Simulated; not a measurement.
Entries from a set of simulations; values are calculated unless marked as measured.

## 4-layer 1T-ZrSe2 (AA) in a perpendicular field

The cell holds 12 atoms: 8 Se and 4 Zr. Its edges and angles: a = 3.740 Å, b = 3.740 Å, c = 39.327 Å, α = 90.0°, β = 90.0°, γ = 120.0°. Regions: layer 1: 1T-ZrSe2, 3 atoms (2 Se and 1 Zr); layer 2: 1T-ZrSe2, 3 atoms (2 Se and 1 Zr); layer 3: 1T-ZrSe2, 3 atoms (2 Se and 1 Zr); layer 4: 1T-ZrSe2, 3 atoms (2 Se and 1 Zr). Vacuum lies along c.

```xyz
12
Lattice="3.7402 0.0000 0.0000 -1.8701 3.2391 0.0000 0.0000 0.0000 39.3270" Properties=species:S:1:pos:R:3
Se    1.8701    1.0797    9.0000
Zr    0.0000    0.0000   10.6009
Se    0.0000    2.1594   12.1975
Se    1.8701    1.0797   15.0491
Zr    0.0000    0.0000   16.6457
Se    0.0000    2.1594   18.2420
Se    1.8701    1.0797   21.0850
Zr    0.0000    0.0000   22.6813
Se    0.0000    2.1594   24.2779
Se    1.8701    1.0797   27.1296
Zr    0.0000    0.0000   28.7261
Se    0.0000    2.1594   30.3270
```

* method: plane-wave DFT, PBE-D3(BJ), built-in PAW (and 2 further levels or steps)
* program: unnamed code
* settings of one run: cutoff 420 eV, 12×12×1 k-mesh, smearing width 0.02585 eV, 4 layers, stack 4-layer 1T-ZrSe2 (AA), PAW set soft 2
* cost: 11 runs, 26 min in all on 4 threads of Intel Xeon Platinum 8375C at 2.90GHz (Ice Lake), shared host (the runs of this entry)
* notes: The program’s warnings: xc potential rough in thin density. Semilocal functionals give gaps that are too small, and excitons are not included. The field series itself is without spin-orbit coupling.
* gap without field: 0.190 eV
* ionisation energy, upper face: 5.47 eV
* electron affinity, upper face: 5.28 eV
* equivalent conductor thickness, atoms held: 21.8 Å

The induced dipole equals that of a perfect conductor 21.82 Å thick, while the outer atoms lie 21.33 Å apart; an out-of-plane ε follows only once a thickness t is chosen, by 1 − 1/ε = 21.82 Å / t. The gap goes from 0.19 eV to 0.05 eV at -0.25 V/Å.

[Logs are printed without paths, hosts, clocks, repeated set-up lines and the standing remarks that a program may print on its own settings, such as how far it seeks lower states.]

[Hosts, paths, dates, database ids (printed as entryN), source tags and the programs' standing remarks are cut or masked in the printed files.]

[Maps of the electrostatic potential energy from the program leave out the sawtooth potential of an applied field or a dipole correction, so their vacuum need not be flat; planar profiles and work functions include it.]
